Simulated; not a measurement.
## Decaying states in the gap of CsCdBrCl2

A new crystal, CsCdBrCl2: structure, gap and complex bands. It is built by putting Br for part of the Cl in the CsCdCl3 structure of space group Pm-3m, with the volume rescaled by atomic radii. The parent structure comes from the Materials Project.

Calculated with an electronic-structure code; LDA DFT, plane waves, PAW files, in the first sound run; inputs show where later runs differ.

This is a report of a sequence of runs, with most program output left out.

The structure was built from a prototype and need not be the compound's stable phase.

**1. Starting point**

It takes space group P4/mmm (No. 123, tetragonal). The conventional cell has a = 5.333 Å, b = 5.333 Å, c = 5.333 Å, α = 90.00°, β = 90.00°, γ = 90.00°. Nearest to Cs lie 8 Cl at 3.77 Å and 4 Br at 3.77 Å. Nearest to Cd lie 4 Cl at 2.67 Å and 2 Br at 2.67 Å. Nearest to Cl lie 2 Cd at 2.67 Å and 4 Cs at 3.77 Å. Nearest to Br lie 2 Cd at 2.67 Å and 4 Cs at 3.77 Å. It derives from CsCdCl3. Br for part of the Cl in the CsCdCl3 structure of space group Pm-3m. Farther neighbours and most contacts between anions are not listed.

**2. Cell and atoms at rest**

The substituted atoms don't fit the parent's cell, so cell and atoms relax together. A small smearing keeps the run stable in case the gap closes on the way.

The input, input.yaml:

```yaml
crystal:
  lattice:
    - [5.3331198501, 0.0, 0.0]
    - [0.0, 5.3331198501, 0.0]
    - [0.0, 0.0, 5.3331198501]
  atoms:
    - { symbol: Cs, position: [0.0, 0.0, 0.0] }
    - { symbol: Cd, position: [0.5, 0.5, 0.5] }
    - { symbol: Cl, position: [0.0, 0.5, 0.5] }
    - { symbol: Br, position: [0.5, 0.5, 0.0] }
    - { symbol: Cl, position: [0.5, 0.0, 0.5] }
kpoints:
  mp_grid: { grid: [4, 4, 4] }
scf:
  occupations: { method: gaussian, width: 0.03 }
hamiltonian:
  xc: lda
output:
  forces: true
  stress: true
relax:
  f_tol: 0.02
  max_steps: 60
  cell: {}
```

The run is started by

```
> dft run input.yaml --threads 2 --pin off --max-ram 4096MiB --backend cpu --events-out ev --progress --plain --runs-dir out
```

Elapsed: 8.8 s, on 2 threads of Arm Neoverse V2, shared host; peak memory 0.43 GiB; 17 s of CPU time.

Step by step:

| step | energy less that of the first step (eV) | largest force component (eV/Å) | pressure (GPa) | volume (Å³) |
| --- | --- | --- | --- | --- |
| 1 | 0.0000 | 0.0000 | -2.34 | 151.69 |
| 2 | -0.0985 | 0.0000 | -0.55 | 143.21 |
| 3 | -0.1108 | 0.0000 | 0.31 | 140.05 |
| 4 | -0.1121 | 0.0000 | 0.02 | 141.07 |
| 5* | -0.1112 | 0.0000 | 0.02 | 141.07 |

Relaxation steps marked * repeat the geometry before them on a plane-wave basis chosen anew for their cell, so energy and pressure can jump there.

The run keeps the 16 symmetry operations that it works with, so distortions that break them were not tested.

| conventional cell, symmetrised | before | after | change |
| --- | --- | --- | --- |
| a (Å) | 5.333 | 5.131 | -3.8 % |
| b (Å) | 5.333 | 5.131 | -3.8 % |
| c (Å) | 5.333 | 5.358 | +0.5 % |
| volume (Å³/atom) | 30.34 | 28.21 | -7.0 % |

The relaxed structure:

```cif
data_structure
_symmetry_space_group_name_H-M 'P 1'
_symmetry_Int_Tables_number 1
_cell_length_a 5.1309
_cell_length_b 5.1309
_cell_length_c 5.3585
_cell_angle_alpha 90.000
_cell_angle_beta 90.000
_cell_angle_gamma 90.000
_cell_volume 141.07
loop_
_atom_site_label
_atom_site_type_symbol
_atom_site_fract_x
_atom_site_fract_y
_atom_site_fract_z
_atom_site_occupancy
Cs1 Cs 0.00000 0.00000 0.00000 1
Cd2 Cd 0.50000 0.50000 0.50000 1
Cl3 Cl 0.00000 0.50000 0.50000 1
Br4 Br 0.50000 0.50000 0.00000 1
Cl5 Cl 0.50000 0.00000 0.50000 1
```

This step gave:

```yaml
free_energy: -18411.7896 eV
fermi_energy: 4.998 eV
pressure: 0.01673 GPa
```

The largest force component on a free atom ends at 7.8e-29 eV/Å.

**3. The bulk crystal and its band edges**

The energy window and the wavevectors of the next steps follow from the band edges, so these are searched first, off the mesh as well.

The input, input.yaml:

```yaml
crystal:
  lattice:
    - [5.1308827787, 0.0, 0.0]
    - [0.0, 5.1308827787, 0.0]
    - [0.0, 0.0, 5.358495236]
  atoms:
    - { symbol: Cs, position: [0.0, 0.0, 0.0] }
    - { symbol: Cd, position: [0.5, 0.5, 0.5] }
    - { symbol: Cl, position: [0.0, 0.5, 0.5] }
    - { symbol: Br, position: [0.5, 0.5, 0.0] }
    - { symbol: Cl, position: [0.5, 0.0, 0.5] }
kpoints:
  mp_grid: { grid: [4, 4, 4] }
  band_path: { path: [VBM, CBM], npoints: 30 }
scf:
  occupations: { method: fixed }
hamiltonian:
  xc: lda
output:
  eigenvalues: true
  write_potential: true
  write_density: true
  volumetric_format: npy
```

Wall time 8.8 s (2 threads); peak memory 0.4 GiB; 17 s of CPU time.

Numbers from this step:

| Quantity | Value |
| --- | --- |
| Fermi energy | 4.433 eV |
| gap on the k-mesh | 1.131 eV |
| gap on path | 1.131 eV, by band count; negative where bands overlap |
| direct gap on path | 1.818 eV |
| edge places on path | 0, 1.046 1/A along the path |

Electronic bands along the path, in eV, zero at the Fermi level (highest filled level under fixed occupations); v1 is the highest filled band, c1 the lowest empty one:

| point | v4 | v3 | v2 | v1 | c1 | c2 | c3 | c4 |
| --- | --- | --- | --- | --- | --- | --- | --- | --- |
| VBM | -0.34 | -0.34 | -0.24 | 0.00 | 5.20 | 5.20 | 5.25 | 6.70 |
| halfway | -1.46 | -0.86 | -0.60 | -0.58 | 3.64 | 6.46 | 6.52 | 6.74 |
| CBM | -1.16 | -0.75 | -0.69 | -0.69 | 1.13 | 5.13 | 5.20 | 5.61 |

The searched edges give 1.13 eV, as on the mesh.

**4. Decaying states in the gap, plane (001), k-mesh 6×6×4**

This step: LDA DFT, plane waves, PAW files; complex bands by layer matching along the plane's normal.

The same crystal is laid in a cell whose first two vectors span the (001) plane (indices of the standard conventional cell, whose axes can be ordered otherwise than in the bulk input). At fixed energy and wavevector in the plane the solver finds all kz, real and complex. A few wavevectors are listed, (0, 0) and (-0.5, -0.5) in units of the plane's reciprocal vectors; the slowest state needn't be among them.

The input, input.yaml:

```yaml
crystal:
  lattice:
    - [5.130882779, 0.0, 0.0]
    - [0.0, 5.130882779, 0.0]
    - [0.0, 0.0, 5.358495236]
  atoms:
    - { symbol: Cs, position: [0.0, 0.0, 0.0] }
    - { symbol: Cd, position: [0.5, 0.5, 0.5] }
    - { symbol: Cl, position: [0.0, 0.5, 0.5] }
    - { symbol: Br, position: [0.5, 0.5, 0.0] }
    - { symbol: Cl, position: [0.5, 0.0, 0.5] }
kpoints:
  mp_grid: { grid: [6, 6, 4] }
scf:
  occupations: { method: fixed }
hamiltonian:
  xc: lda
output:
  eigenvalues: true
  transmission:
    leads: [[0, 0]]
    kpoints: [[0.0, 0.0], [-0.5, -0.5]]
    e_range: [-1.0, 2.13]
    de: 0.06
```

Elapsed: 35 s, on 2 threads; peak memory 0.68 GiB.

A gap read on the k-mesh alone can miss the band edges.

Numbers from this step:

```
free energy                                               : -18411.7901 eV
gap on the k-mesh                                         : 1.132 eV
level to which the leads are filled                       : 0.5658 eV from the Fermi level
decay constant at the filling level, zone centre          : 0.1476 Å⁻¹
decay constant at the filling level, slowest listed point : 0.1476 Å⁻¹
```

K parallel (0, 0); values up to 1.5 1/Å, a degenerate pair printed once or twice; energies at which all values exceed this have no row. The Im kz of the slowest decaying states by energy, zero at the highest filled level on the SCF mesh:

| energy (eV) | decay 1 (Å⁻¹) | decay 2 (Å⁻¹) | decay 3 (Å⁻¹) | decay 4 (Å⁻¹) |
| --- | --- | --- | --- | --- |
| -1.00 | 0.196 | 0.364 | 0.371 | 0.521 |
| -0.82 | 0.428 | 0.450 | 0.516 | 0.923 |
| -0.70 | 0.0630 | 0.455 | 0.485 | 0.514 |
| -0.52 | 0.122 | 0.343 | 0.486 | 0.510 |
| -0.40 | 0.143 | 0.428 | 0.501 | 0.509 |
| -0.22 | 0.161 | 0.506 | 0.506 | 0.520 |
| -0.04 | 0.169 | 0.504 | 0.533 | 0.546 |
| 0.02 | 0.170 | 0.504 | 0.537 | 0.554 |
| 0.08 | 0.170 | 0.503 | 0.540 | 0.561 |
| 0.26 | 0.166 | 0.501 | 0.548 | 0.577 |
| 0.38 | 0.161 | 0.500 | 0.552 | 0.585 |
| 0.56 | 0.148 | 0.498 | 0.556 | 0.594 |
| 0.74 | 0.127 | 0.496 | 0.559 | 0.600 |
| 0.86 | 0.109 | 0.494 | 0.559 | 0.604 |
| 1.04 | 0.0651 | 0.491 | 0.559 | 0.607 |
| 1.16 | 0.489 | 0.558 | 0.609 | 0.774 |
| 1.34 | 0.485 | 0.555 | 0.610 | 0.760 |
| 1.52 | 0.480 | 0.551 | 0.610 | 0.745 |
| 1.64 | 0.477 | 0.548 | 0.609 | 0.735 |
| 1.82 | 0.471 | 0.542 | 0.608 | 0.720 |
| 1.94 | 0.467 | 0.538 | 0.606 | 0.710 |
| 2.12 | 0.460 | 0.530 | 0.603 | 0.694 |

K parallel (-0.5, -0.5); values up to 1.5 1/Å, a degenerate pair printed once or twice; energies at which all values exceed this have no row. Im kz of the slowest decaying states against energy, zero at the highest filled level on the SCF mesh:

| energy (eV) | decay 1 (Å⁻¹) | decay 2 (Å⁻¹) | decay 3 (Å⁻¹) | decay 4 (Å⁻¹) |
| --- | --- | --- | --- | --- |
| -1.000 | 0.397 | 0.748 | 0.933 | 1.20 |
| -0.820 | 0.425 | 0.778 | 0.819 | 1.13 |
| -0.580 | 0.165 | 0.455 | 0.808 | 1.01 |
| -0.400 | 0.474 | 0.716 | 0.826 | 0.847 |
| -0.220 | 0.150 | 0.473 | 0.490 | 0.837 |
| 0.020 | 0.0343 | 0.246 | 0.508 | 0.855 |
| 0.200 | 0.106 | 0.289 | 0.519 | 0.864 |
| 0.380 | 0.144 | 0.320 | 0.529 | 0.871 |
| 0.620 | 0.180 | 0.352 | 0.540 | 0.879 |
| 0.800 | 0.201 | 0.370 | 0.547 | 0.882 |
| 0.980 | 0.219 | 0.384 | 0.552 | 0.885 |
| 1.220 | 0.239 | 0.398 | 0.558 | 0.887 |
| 1.400 | 0.251 | 0.405 | 0.561 | 0.887 |
| 1.580 | 0.262 | 0.411 | 0.563 | 0.887 |
| 1.820 | 0.274 | 0.415 | 0.565 | 0.884 |
| 2.000 | 0.282 | 0.416 | 0.565 | 0.882 |

At the listed wavevectors the last open channel is at -0.04 eV and the next at +1.16 eV on the grid. At +0.56 eV, the grid energy nearest the filling level (the middle of the gap on the SCF mesh), the slowest state at the listed wavevectors decays with κ = 0.148 Å⁻¹, its amplitude falling by e over 6.8 Å. Through 1 nm of this crystal that state's transmission falls by exp(−2 × 0.148 Å⁻¹ × 10 Å) = 0.052.

**5. Decaying states in the gap, plane (100), k-mesh 6×4×6**

The same for the (100) plane, at (0, 0) and (-0.5, -0.5), to see how the decay depends on direction.

input.yaml, the sections that differ from step 4:

```yaml
crystal:
  lattice:
    - [5.130882779, 0.0, 0.0]
    - [0.0, 5.358495236, 0.0]
    - [0.0, 0.0, 5.130882779]
  atoms:
    - { symbol: Cs, position: [0.0, 0.0, 0.0] }
    - { symbol: Cd, position: [0.5, 0.5, 0.5] }
    - { symbol: Cl, position: [0.5, 0.5, 0.0] }
    - { symbol: Br, position: [0.5, 0.0, 0.5] }
    - { symbol: Cl, position: [0.0, 0.5, 0.5] }
kpoints:
  mp_grid: { grid: [6, 4, 6] }
# scf, hamiltonian, output: as in step 4
```

Elapsed: 42 s, on 2 threads; peak memory 0.74 GiB; 68 s of CPU time.

This step gave:

```yaml
decay_constant_at_the_filling_level_zone_centre: 0.1627 Å⁻¹
decay_constant_at_the_filling_level_slowest_listed_point: 0.1627 Å⁻¹
```

K parallel (0, 0); values up to 1.5 1/Å, a degenerate pair printed once or twice; energies at which all values exceed this have no row. Im kz of the slowest decaying states against energy, zero at the highest filled level on the SCF mesh:

| energy (eV) | decay 1 (Å⁻¹) | decay 2 (Å⁻¹) | decay 3 (Å⁻¹) | decay 4 (Å⁻¹) |
| --- | --- | --- | --- | --- |
| -1.000 | 0.107 | 0.218 | 0.317 | 0.412 |
| -0.820 | 0.300 | 0.424 | 0.466 | 0.495 |
| -0.580 | 0.100 | 0.234 | 0.320 | 0.358 |
| -0.400 | 0.150 | 0.348 | 0.383 | 0.435 |
| -0.220 | 0.175 | 0.399 | 0.409 | 0.503 |
| 0.020 | 0.187 | 0.411 | 0.457 | 0.520 |
| 0.200 | 0.186 | 0.418 | 0.482 | 0.527 |
| 0.380 | 0.178 | 0.423 | 0.500 | 0.532 |
| 0.620 | 0.156 | 0.427 | 0.518 | 0.536 |
| 0.800 | 0.130 | 0.429 | 0.528 | 0.538 |
| 0.980 | 0.0909 | 0.430 | 0.535 | 0.539 |
| 1.220 | 0.430 | 0.537 | 0.543 | 0.602 |
| 1.400 | 0.429 | 0.535 | 0.546 | 0.603 |
| 1.580 | 0.427 | 0.531 | 0.548 | 0.604 |
| 1.820 | 0.423 | 0.525 | 0.549 | 0.602 |
| 2.000 | 0.419 | 0.519 | 0.549 | 0.600 |

K parallel (-0.5, -0.5); values up to 1.5 1/Å, a degenerate pair printed once or twice; energies at which all values exceed this have no row. Table of Im kz of the slowest decaying states by energy, zero at the highest filled level on the SCF mesh:

| energy (eV) | decay 1 (Å⁻¹) | decay 2 (Å⁻¹) | decay 3 (Å⁻¹) | decay 4 (Å⁻¹) |
| --- | --- | --- | --- | --- |
| -1.00 | 0.368 | 0.664 | 0.809 | 0.886 |
| -0.88 | 0.399 | 0.686 | 0.823 | 0.828 |
| -0.76 | 0.431 | 0.705 | 0.754 | 0.834 |
| -0.64 | 0.470 | 0.650 | 0.721 | 0.844 |
| -0.52 | 0.0985 | 0.481 | 0.524 | 0.735 |
| -0.40 | 0.186 | 0.603 | 0.747 | 0.860 |
| -0.28 | 0.104 | 0.238 | 0.254 | 0.684 |
| -0.10 | 0.154 | 0.202 | 0.293 | 0.381 |
| 0.02 | 0.0634 | 0.242 | 0.321 | 0.413 |
| 0.14 | 0.129 | 0.273 | 0.344 | 0.434 |
| 0.26 | 0.158 | 0.298 | 0.363 | 0.451 |
| 0.38 | 0.180 | 0.319 | 0.380 | 0.464 |
| 0.50 | 0.198 | 0.337 | 0.394 | 0.475 |
| 0.62 | 0.214 | 0.352 | 0.406 | 0.484 |
| 0.74 | 0.227 | 0.366 | 0.417 | 0.492 |
| 0.86 | 0.240 | 0.377 | 0.426 | 0.499 |
| 0.98 | 0.251 | 0.387 | 0.434 | 0.506 |
| 1.10 | 0.261 | 0.396 | 0.441 | 0.511 |
| 1.22 | 0.27 | 0.403 | 0.446 | 0.516 |
| 1.40 | 0.282 | 0.412 | 0.453 | 0.522 |
| 1.52 | 0.289 | 0.417 | 0.456 | 0.525 |
| 1.64 | 0.296 | 0.421 | 0.458 | 0.528 |
| 1.76 | 0.302 | 0.424 | 0.460 | 0.530 |
| 1.88 | 0.307 | 0.426 | 0.461 | 0.532 |
| 2.00 | 0.312 | 0.427 | 0.461 | 0.533 |
| 2.12 | 0.316 | 0.428 | 0.460 | 0.534 |

At the listed wavevectors the last open channel is at -0.04 eV and the next at +1.16 eV on the grid. At +0.56 eV, the grid energy nearest the filling level (the middle of the gap on the SCF mesh), the slowest state at the listed wavevectors decays with κ = 0.163 Å⁻¹, its amplitude falling by e over 6.1 Å; the first such run, plane (001), gave 0.148 Å⁻¹.

**6. Band edges at another level**

This step: PBEsol DFT, plane waves, PAW files.

The edges again with PBEsol, at the same atoms.

The input, input.yaml:

```yaml
crystal:
  lattice:
    - [5.1308827787, 0.0, 0.0]
    - [0.0, 5.1308827787, 0.0]
    - [0.0, 0.0, 5.358495236]
  atoms:
    - { symbol: Cs, position: [0.0, 0.0, 0.0] }
    - { symbol: Cd, position: [0.5, 0.5, 0.5] }
    - { symbol: Cl, position: [0.0, 0.5, 0.5] }
    - { symbol: Br, position: [0.5, 0.5, 0.0] }
    - { symbol: Cl, position: [0.5, 0.0, 0.5] }
kpoints:
  mp_grid: { grid: [4, 4, 4] }
  band_path: { path: [VBM, CBM], npoints: 30 }
scf:
  occupations: { method: fixed }
hamiltonian:
  xc: pbesol
output:
  eigenvalues: true
```

It took 8.6 s on 2 threads; peak memory 0.41 GiB; 17 s of CPU time.

Numbers from this step:

| Quantity | Value |
| --- | --- |
| free energy | -18634.9124 eV |
| Fermi energy | 4.617 eV |
| gap on the k-mesh | 1.295 eV |
| gap on path | 1.295 eV, by band count; negative where bands overlap |
| direct gap on path | 1.994 eV |

The electronic bands at the labelled points (eV, zero at the Fermi level (highest filled level under fixed occupations); v1 is the highest filled band, c1 the lowest empty one):

| point | v4 | v3 | v2 | v1 | c1 | c2 | c3 | c4 |
| --- | --- | --- | --- | --- | --- | --- | --- | --- |
| VBM | -0.35 | -0.35 | -0.24 | 0.00 | 5.31 | 5.31 | 5.36 | 6.86 |
| halfway | -1.46 | -0.87 | -0.61 | -0.59 | 3.77 | 6.61 | 6.62 | 6.86 |
| CBM | -1.16 | -0.76 | -0.70 | -0.70 | 1.29 | 5.32 | 5.33 | 5.77 |

The searched edges give 1.29 eV, as on the mesh.

For the gap on the k-mesh, step 3 gave 1.13 eV; this run, with PBEsol, gives 1.29 eV.

**7. Complex bands at another level**

This step: PBEsol DFT, plane waves, PAW files; complex bands by layer matching along the plane's normal.

The complex bands at that level, over its own gap, at (0, 0) and (-0.5, -0.5).

The input, input.yaml:

```yaml
crystal:
  lattice:
    - [5.130882779, 0.0, 0.0]
    - [0.0, 5.130882779, 0.0]
    - [0.0, 0.0, 5.358495236]
  atoms:
    - { symbol: Cs, position: [0.0, 0.0, 0.0] }
    - { symbol: Cd, position: [0.5, 0.5, 0.5] }
    - { symbol: Cl, position: [0.0, 0.5, 0.5] }
    - { symbol: Br, position: [0.5, 0.5, 0.0] }
    - { symbol: Cl, position: [0.5, 0.0, 0.5] }
kpoints:
  mp_grid: { grid: [6, 6, 4] }
scf:
  occupations: { method: fixed }
hamiltonian:
  xc: pbesol
output:
  eigenvalues: true
  transmission:
    leads: [[0, 0]]
    kpoints: [[0.0, 0.0], [-0.5, -0.5]]
    e_range: [-1.0, 2.29]
    de: 0.07
```

Wall time 32 s (2 threads); peak memory 0.66 GiB; 52 s of CPU time.

Numbers from this step:

* free energy: -18634.9128 eV
* level to which the leads are filled: 0.6475 eV from the Fermi level
* decay constant at the filling level, zone centre: 0.1579 Å⁻¹
* decay constant at the filling level, slowest listed point: 0.1579 Å⁻¹

K parallel (0, 0); values up to 1.5 1/Å, a degenerate pair printed once or twice; energies at which all values exceed this have no row. The Im kz of the slowest decaying states by energy, zero at the highest filled level on the SCF mesh:

| energy (eV) | decay 1 (Å⁻¹) | decay 2 (Å⁻¹) | decay 3 (Å⁻¹) | decay 4 (Å⁻¹) |
| --- | --- | --- | --- | --- |
| -1.00 | 0.187 | 0.374 | 0.380 | 0.541 |
| -0.86 | 0.427 | 0.444 | 0.536 | 0.942 |
| -0.72 | 0.0586 | 0.460 | 0.488 | 0.532 |
| -0.58 | 0.116 | 0.296 | 0.486 | 0.521 |
| -0.44 | 0.145 | 0.412 | 0.506 | 0.526 |
| -0.37 | 0.156 | 0.451 | 0.514 | 0.525 |
| -0.23 | 0.170 | 0.508 | 0.523 | 0.528 |
| -0.09 | 0.179 | 0.521 | 0.539 | 0.542 |
| -0.02 | 0.181 | 0.52 | 0.544 | 0.554 |
| 0.05 | 0.183 | 0.519 | 0.548 | 0.563 |
| 0.19 | 0.183 | 0.518 | 0.555 | 0.577 |
| 0.33 | 0.180 | 0.516 | 0.560 | 0.587 |
| 0.47 | 0.174 | 0.514 | 0.564 | 0.595 |
| 0.61 | 0.164 | 0.513 | 0.567 | 0.602 |
| 0.68 | 0.158 | 0.512 | 0.568 | 0.604 |
| 0.82 | 0.143 | 0.510 | 0.569 | 0.609 |
| 0.96 | 0.123 | 0.507 | 0.570 | 0.612 |
| 1.10 | 0.0962 | 0.505 | 0.569 | 0.614 |
| 1.24 | 0.0522 | 0.502 | 0.568 | 0.616 |
| 1.38 | 0.499 | 0.565 | 0.616 | 0.772 |
| 1.52 | 0.495 | 0.562 | 0.616 | 0.761 |
| 1.66 | 0.492 | 0.559 | 0.616 | 0.750 |
| 1.73 | 0.489 | 0.557 | 0.615 | 0.744 |
| 1.87 | 0.485 | 0.552 | 0.614 | 0.732 |
| 2.01 | 0.480 | 0.547 | 0.612 | 0.720 |
| 2.15 | 0.474 | 0.541 | 0.609 | 0.708 |
| 2.29 | 0.469 | 0.535 | 0.606 | 0.695 |

[end of part 1 of 2]

[Logs are printed without paths, hosts, clocks, repeated set-up lines and the standing remarks that a program may print on its own settings, such as how far it seeks lower states.]

[Hosts, paths, dates, database ids (printed as entryN), source tags and the programs' standing remarks are cut or masked in the printed files.]

[New means built here by substitution; the compound itself may be known and measured.]
